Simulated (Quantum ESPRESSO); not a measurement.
# Band extrema and thermoelectric coefficients of Al3InAs4 (ordered alloy, x = 0.25, cubic ordering, run in its primitive cell, cell built by hand)

Aim: where do the bands of Al3InAs4 (ordered alloy, x = 0.25, cubic ordering, run in its primitive cell, cell built by hand) have their extrema, how heavy are electrons and holes, and what Seebeck coefficient follows?

Calculated with Quantum ESPRESSO 7.5; DFT PBEsol, scalar-relativistic, plane waves, GBRV ultrasoft pseudopotentials.

The structure was built from a prototype and need not be the compound's stable phase.

## Step 1: Set-up

Symmetry: P-43m, No. 215, cubic system. The conventional cell has a = 5.760 Å, b = 5.760 Å, c = 5.760 Å, α = 90.00°, β = 90.00°, γ = 90.00°. Nearest to In lie 4 As at 2.49 Å. Nearest to Al lie 4 As at 2.49 Å. Nearest to As lie 1 In at 2.49 Å and 3 Al at 2.49 Å. Farther neighbours are not listed.

Coordinates:

```cif
data_structure
_symmetry_space_group_name_H-M 'P 1'
_symmetry_Int_Tables_number 1
_cell_length_a 5.7603
_cell_length_b 5.7603
_cell_length_c 5.7603
_cell_angle_alpha 90.000
_cell_angle_beta 90.000
_cell_angle_gamma 90.000
_cell_volume 191.13
loop_
_atom_site_label
_atom_site_type_symbol
_atom_site_fract_x
_atom_site_fract_y
_atom_site_fract_z
_atom_site_occupancy
In1 In 0.00000 0.00000 0.00000 1
Al2 Al 0.00000 0.50000 0.50000 1
Al3 Al 0.50000 0.00000 0.50000 1
Al4 Al 0.50000 0.50000 0.00000 1
As5 As 0.25000 0.25000 0.25000 1
As6 As 0.25000 0.75000 0.75000 1
As7 As 0.75000 0.25000 0.75000 1
As8 As 0.75000 0.75000 0.25000 1
```

## Step 2: A first look on a coarse mesh

A coarse mesh with broad smearing shows cheaply whether there is a gap and how far the cell is from rest. The later settings follow from it.

probe.in

```
 &control
    calculation='scf',
    prefix='x',
    outdir='./tmp',
    pseudo_dir='./pseudo',
    tprnfor=.true.,
    tstress=.true.,
    verbosity='high',
 /
 &system
    ibrav=0,
    nat=8,
    ntyp=3,
    ecutwfc=40.0,
    ecutrho=240.0,
    occupations='smearing',
    smearing='gaussian',
    degauss=0.01,
 /
 &electrons
    conv_thr=1.0d-07,
    mixing_beta=0.7,
    electron_maxstep=100,
 /
ATOMIC_SPECIES
 In    114.8180  In.upf
 Al     26.9815  Al.upf
 As     74.9216  As.upf
CELL_PARAMETERS angstrom
     5.760250000    0.000000000    0.000000000
     0.000000000    5.760250000    0.000000000
     0.000000000    0.000000000    5.760250000
ATOMIC_POSITIONS crystal
 In     0.000000000   0.000000000   0.000000000
 Al     0.000000000   0.500000000   0.500000000
 Al     0.500000000   0.000000000   0.500000000
 Al     0.500000000   0.500000000   0.000000000
 As     0.250000000   0.250000000   0.250000000
 As     0.250000000   0.750000000   0.750000000
 As     0.750000000   0.250000000   0.750000000
 As     0.750000000   0.750000000   0.250000000
K_POINTS automatic
 4 4 4 0 0 0
```

Started as:

```
$ OMP_NUM_THREADS=1 mpirun -n 4 pw.x -nk 4 -in probe.in > probe.out
```

The program printed:

```text
Program PWSCF v.7.5

     This program is part of the open-source Quantum ESPRESSO suite
     for quantum simulation of materials; please cite
         "P. Giannozzi et al., J. Phys.:Condens. Matter 21 395502 (2009);
         "P. Giannozzi et al., J. Phys.:Condens. Matter 29 465901 (2017);
         "P. Giannozzi et al., J. Chem. Phys. 152 154105 (2020);
     in publications or presentations arising from this work. More details at

     Message from routine setup:
     using ibrav=0 with symmetry is DISCOURAGED, use correct ibrav instead

     G-vector sticks info
     --------------------
     sticks:   dense  smooth     PW     G-vecs:    dense   smooth      PW
     Sum        2249    1489    437                80797    43867    6931

     Using Slab Decomposition

     bravais-lattice index     =            0
     lattice parameter (alat)  =      10.8853  a.u.
     unit-cell volume          =    1289.7947 (a.u.)^3
     number of atoms/cell      =            8
     number of atomic types    =            3
     number of electrons       =        42.00
     number of Kohn-Sham states=           25
     kinetic-energy cutoff     =      40.0000  Ry
     charge density cutoff     =     240.0000  Ry
     scf convergence threshold =      1.0E-07
     mixing beta               =       0.7000
     number of iterations used =            8  plain     mixing
     Exchange-correlation= SLA  PW   PSX  PSC
                           (   1   4  10   8   0   0   0)

     celldm(1)=  10.885295  celldm(2)=   0.000000  celldm(3)=   0.000000
     celldm(4)=   0.000000  celldm(5)=   0.000000  celldm(6)=   0.000000

     crystal axes: (cart. coord. in units of alat)
               a(1) = (   1.000000   0.000000   0.000000 )
               a(2) = (   0.000000   1.000000   0.000000 )
               a(3) = (   0.000000   0.000000   1.000000 )

     reciprocal axes: (cart. coord. in units 2 pi/alat)
               b(1) = (  1.000000  0.000000  0.000000 )
               b(2) = (  0.000000  1.000000  0.000000 )
               b(3) = (  0.000000  0.000000  1.000000 )

     PseudoPot. # 1 for In read from file:
     ./pseudo/In.upf
     Pseudo is Ultrasoft + core correction, Zval = 13.0
     Using radial grid of  889 points,  6 beta functions with:
                l(1) =   0
                l(2) =   0
                l(3) =   1
                l(4) =   1
                l(5) =   2
                l(6) =   2
     Q(r) pseudized with  6 coefficients,  rinner =    1.400   1.400   1.400
                                                       1.400   1.400

     PseudoPot. # 2 for Al read from file:
     ./pseudo/Al.upf
     Pseudo is Ultrasoft + core correction, Zval =  3.0
     Using radial grid of  893 points,  3 beta functions with:
                l(1) =   0
                l(2) =   1
                l(3) =   2
     Q(r) pseudized with  8 coefficients,  rinner =    0.900   0.900   0.900
                                                       0.900   0.900

     PseudoPot. # 3 for As read from file:
     ./pseudo/As.upf
     Pseudo is Ultrasoft + core correction, Zval =  5.0
     Using radial grid of  875 points,  6 beta functions with:
                l(1) =   0
                l(2) =   0
                l(3) =   1
                l(4) =   1
                l(5) =   2
                l(6) =   2
     Q(r) pseudized with  8 coefficients,  rinner =    1.300   1.300   1.300
                                                       1.300   1.300

     atomic species   valence    mass     pseudopotential
     In               13.00   114.81800     In( 1.00)
     Al                3.00    26.98150     Al( 1.00)
     As                5.00    74.92160     As( 1.00)

     24 Sym. Ops. (no inversion) found

                                    s                        frac. trans.

      isym =  1     identity

 cryst.   s( 1) = (     1          0          0      )
                  (     0          1          0      )
                  (     0          0          1      )

 cart.    s( 1) = (  1.0000000  0.0000000  0.0000000 )
                  (  0.0000000  1.0000000  0.0000000 )
                  (  0.0000000  0.0000000  1.0000000 )

      isym =  2     180 deg rotation - cart. axis [0,0,1]

 cryst.   s( 2) = (    -1          0          0      )
                  (     0         -1          0      )
                  (     0          0          1      )

 cart.    s( 2) = ( -1.0000000  0.0000000  0.0000000 )
                  (  0.0000000 -1.0000000  0.0000000 )
                  (  0.0000000  0.0000000  1.0000000 )

      isym =  3     180 deg rotation - cart. axis [0,1,0]

 cryst.   s( 3) = (    -1          0          0      )
                  (     0          1          0      )
                  (     0          0         -1      )

 cart.    s( 3) = ( -1.0000000  0.0000000  0.0000000 )
                  (  0.0000000  1.0000000  0.0000000 )
                  (  0.0000000  0.0000000 -1.0000000 )

      isym =  4     180 deg rotation - cart. axis [1,0,0]

 cryst.   s( 4) = (     1          0          0      )
                  (     0         -1          0      )
                  (     0          0         -1      )

 cart.    s( 4) = (  1.0000000  0.0000000  0.0000000 )
                  (  0.0000000 -1.0000000  0.0000000 )
                  (  0.0000000  0.0000000 -1.0000000 )

      isym =  5     120 deg rotation - cart. axis [-1,-1,-1]

 cryst.   s( 5) = (     0          0          1      )
[...]
cart.    s( 5) = (  0.0000000  1.0000000  0.0000000 )
[...]
isym =  6     120 deg rotation - cart. axis [-1,1,1]

 cryst.   s( 6) = (     0          0         -1      )
[...]
cart.    s( 6) = (  0.0000000 -1.0000000  0.0000000 )
[...]
isym =  7     120 deg rotation - cart. axis [1,1,-1]

 cryst.   s( 7) = (     0          0         -1      )
[...]
cart.    s( 7) = (  0.0000000  1.0000000  0.0000000 )
[...]
isym =  8     120 deg rotation - cart. axis [1,-1,1]

 cryst.   s( 8) = (     0          0          1      )
[...]
cart.    s( 8) = (  0.0000000 -1.0000000  0.0000000 )
[...]
isym =  9     120 deg rotation - cart. axis [1,1,1]

 cryst.   s( 9) = (     0          1          0      )
[...]
cart.    s( 9) = (  0.0000000  0.0000000  1.0000000 )
[...]
isym = 10     120 deg rotation - cart. axis [-1,1,-1]

 cryst.   s(10) = (     0         -1          0      )
[...]
7.8397

     occupation numbers
     1.0000   1.0000   1.0000   1.0000   1.0000   1.0000   1.0000   1.0000
     1.0000   1.0000   1.0000   1.0000   1.0000   1.0000   1.0000   1.0000
     1.0000   1.0000   1.0000   1.0000   1.0000   0.0000   0.0000   0.0000
     0.0000

          k = 0.0000 0.0000-0.5000 (  5478 PWs)   bands (ev):

    -8.9836  -8.9799  -8.9799  -8.7749  -8.7731  -5.9701  -5.6781  -4.5348
    -4.5348  -0.1810   0.1773   1.8578   2.0410   2.1599   2.1898   2.4016
     2.4016   3.8287   3.8287   4.0128   4.0128   7.6281   7.7708   8.7196
     8.8428

     occupation numbers
     1.0000   1.0000   1.0000   1.0000   1.0000   1.0000   1.0000   1.0000
[...]
0.0000

          k = 0.0000 0.2500 0.2500 (  5489 PWs)   bands (ev):

[...]
8.2097

     occupation numbers
[...]
0.0000

          k = 0.0000 0.2500-0.5000 (  5492 PWs)   bands (ev):

[...]
8.8998

     occupation numbers
[...]
0.0000

          k = 0.0000-0.5000-0.5000 (  5472 PWs)   bands (ev):

[...]
8.6299

     occupation numbers
[...]
0.0000

          k = 0.2500 0.2500 0.2500 (  5497 PWs)   bands (ev):

[...]
7.7434

     occupation numbers
[...]
0.0000

          k = 0.2500 0.2500-0.5000 (  5528 PWs)   bands (ev):

[...]
8.7464

     occupation numbers
[...]
0.0000

          k = 0.2500-0.5000-0.5000 (  5512 PWs)   bands (ev):

[...]
8.0361

     occupation numbers
[...]
1.0000   1.0000   1.0000   1.0000   1.0000   1.0000   1.0000   1.0000
     1.0000   1.0000   1.0000   1.0000   1.0000   0.0000   0.0000   0.0000
     0.0000

          k =-0.5000-0.5000-0.5000 (  5520 PWs)   bands (ev):

    -8.9888  -8.9888  -8.9888  -8.7710  -8.7710  -5.4009  -5.0562  -5.0562
    -5.0562  -0.6399  -0.2841  -0.2841  -0.2841   4.3129   4.3129   4.3129
     4.4230   4.4230   4.5545   4.5545   4.5545   6.9578   7.0618   7.0618
     7.0618

     occupation numbers
     1.0000   1.0000   1.0000   1.0000   1.0000   1.0000   1.0000   1.0000
     1.0000   1.0000   1.0000   1.0000   1.0000   1.0000   1.0000   1.0000
     1.0000   1.0000   1.0000   1.0000   1.0000   0.0000   0.0000   0.0000
     0.0000

     the Fermi energy is     5.9130 ev

!    total energy              =    -313.30064255 Ry
     estimated scf accuracy    <          1.4E-09 Ry
     smearing contrib. (-TS)   =      -0.00000000 Ry
     internal energy E=F+TS    =    -313.30064255 Ry

     The total energy is F=E-TS. E is the sum of the following terms:
     one-electron contribution =     -71.37730072 Ry
     hartree contribution      =      58.27784964 Ry
     xc contribution           =    -175.37328011 Ry
     ewald contribution        =    -124.82791136 Ry

     convergence has been achieved in  10 iterations

     Forces acting on atoms (cartesian axes, Ry/au):

     atom    1 type  1   force =     0.00000000    0.00000000    0.00000000
     atom    2 type  2   force =     0.00000000    0.00000000    0.00000000
     atom    3 type  2   force =     0.00000000    0.00000000    0.00000000
     atom    4 type  2   force =     0.00000000    0.00000000    0.00000000
     atom    5 type  3   force =     0.03148213    0.03148213    0.03148213
     atom    6 type  3   force =     0.03148213   -0.03148213   -0.03148213
     atom    7 type  3   force =    -0.03148213    0.03148213   -0.03148213
     atom    8 type  3   force =    -0.03148213   -0.03148213    0.03148213
     The non-local contrib.  to forces
     atom    1 type  1   force =     0.00000000    0.00000000    0.00000000
     atom    2 type  2   force =     0.00000000    0.00000000    0.00000000
     atom    3 type  2   force =     0.00000000    0.00000000    0.00000000
     atom    4 type  2   force =     0.00000000    0.00000000    0.00000000
     atom    5 type  3   force =    -0.01509775   -0.01509775   -0.01509775
     atom    6 type  3   force =    -0.01509775    0.01509775    0.01509775
     atom    7 type  3   force =     0.01509775   -0.01509775    0.01509775
     atom    8 type  3   force =     0.01509775    0.01509775   -0.01509775
     The ionic contribution  to forces
[...]
The local contribution  to forces
[...]
The core correction contribution to forces
[...]
The Hubbard contrib.    to forces
[...]
The SCF correction term to forces
     atom    1 type  1   force =    -0.00000000    0.00000000    0.00000000
     atom    2 type  2   force =     0.00000000   -0.00000000    0.00000000
     atom    3 type  2   force =    -0.00000000   -0.00000000   -0.00000000
     atom    4 type  2   force =    -0.00000000   -0.00000000    0.00000000
     atom    5 type  3   force =     0.00001003    0.00001003    0.00001003
     atom    6 type  3   force =     0.00001003   -0.00001003   -0.00001003
     atom    7 type  3   force =    -0.00001003    0.00001003   -0.00001003
     atom    8 type  3   force =    -0.00001003   -0.00001003    0.00001003

     Total force =     0.109057     Total SCF correction =     0.000035

     Computing stress (Cartesian axis) and pressure

          total   stress  (Ry/bohr**3)                   (kbar)     P=       10.97
   0.00007455   0.00000000   0.00000000           10.97        0.00        0.00
   0.00000000   0.00007455   0.00000000            0.00       10.97        0.00
   0.00000000   0.00000000   0.00007455            0.00        0.00       10.97

     kinetic stress (kbar)   4525.60      0.00      0.00
                                0.00   4525.60      0.00
                                0.00      0.00   4525.60

     local   stress (kbar)   2637.84     -0.00     -0.00
                               -0.00   2637.84     -0.00
                               -0.00     -0.00   2637.84

     nonloc. stress (kbar)  -2833.39      0.00      0.00
                                0.00  -2833.39      0.00
                                0.00      0.00  -2833.39

     hartree stress (kbar)   2215.59      0.00      0.00
                                0.00   2215.59     -0.00
                                0.00     -0.00   2215.59

     exc-cor stress (kbar)  14145.56      0.00      0.00
                                0.00  14145.56      0.00
                                0.00      0.00  14145.56

     corecor stress (kbar) -15934.57      0.00      0.00
                                0.00 -15934.57      0.00
                                0.00      0.00 -15934.57

     ewald   stress (kbar)  -4745.67      0.00      0.00
                                0.00  -4745.67      0.00
                                0.00      0.00  -4745.67

     hubbard stress (kbar)      0.00      0.00      0.00
                                0.00      0.00      0.00
                                0.00      0.00      0.00

     DFT-D   stress (kbar)      0.00      0.00      0.00
[...]
XDM     stress (kbar)      0.00      0.00      0.00
[...]
dft-nl  stress (kbar)      0.00      0.00      0.00
                                0.00      0.00      0.00
                                0.00      0.00      0.00

     TS-vdW  stress (kbar)      0.00      0.00      0.00
                                0.00      0.00      0.00
                                0.00      0.00      0.00

     MDB     stress (kbar)      0.00      0.00      0.00
                                0.00      0.00      0.00
                                0.00      0.00      0.00

     3D-RISM stress (kbar)      0.00      0.00      0.00
                                0.00      0.00      0.00
                                0.00      0.00      0.00

     Writing all to output data dir ./tmp/x.save/ :
     XML data file, charge density, pseudopotentials, collected wavefunctions

   JOB DONE.
```

The job ended after 17 s (4 MPI ranks of Arm Neoverse V1, shared host; peak memory 0.18 GiB).

Numbers from this step:

| Property | Result |
| --- | --- |
| free energy | -4262.6724 eV |
| energy per atom | -532.8340 eV |
| volume per atom | 23.89 Å³ |
| pressure | 1.097 GPa |
| gap on the ground-state mesh | 1.279 eV |

Force by atom:

| atom | x (eV/Å) | y (eV/Å) | z (eV/Å) | size |
| --- | --- | --- | --- | --- |
| In1 | 0.00 | 0.00 | 0.00 | 0.00 |
| Al2 | 0.00 | 0.00 | 0.00 | 0.00 |
| Al3 | 0.00 | 0.00 | 0.00 | 0.00 |
| Al4 | 0.00 | 0.00 | 0.00 | 0.00 |
| As5 | 0.81 | 0.81 | 0.81 | 1.40 |
| As6 | 0.81 | -0.81 | -0.81 | 1.40 |
| As7 | -0.81 | 0.81 | -0.81 | 1.40 |
| As8 | -0.81 | -0.81 | 0.81 | 1.40 |

The cell starts compressed (1.1 GPa), and the mesh shows a gap of 1.28 eV.

[end of part 1 of 7]

[Launcher and loader lines and one remark on files are left out of these logs.]

[Logs are printed without paths, hosts, clocks, repeated set-up lines and the standing remarks that a program may print on its own settings, such as how far it seeks lower states.]

[Hosts, paths, dates, database ids (printed as entryN), source tags and the programs' standing remarks are cut or masked in the printed files.]
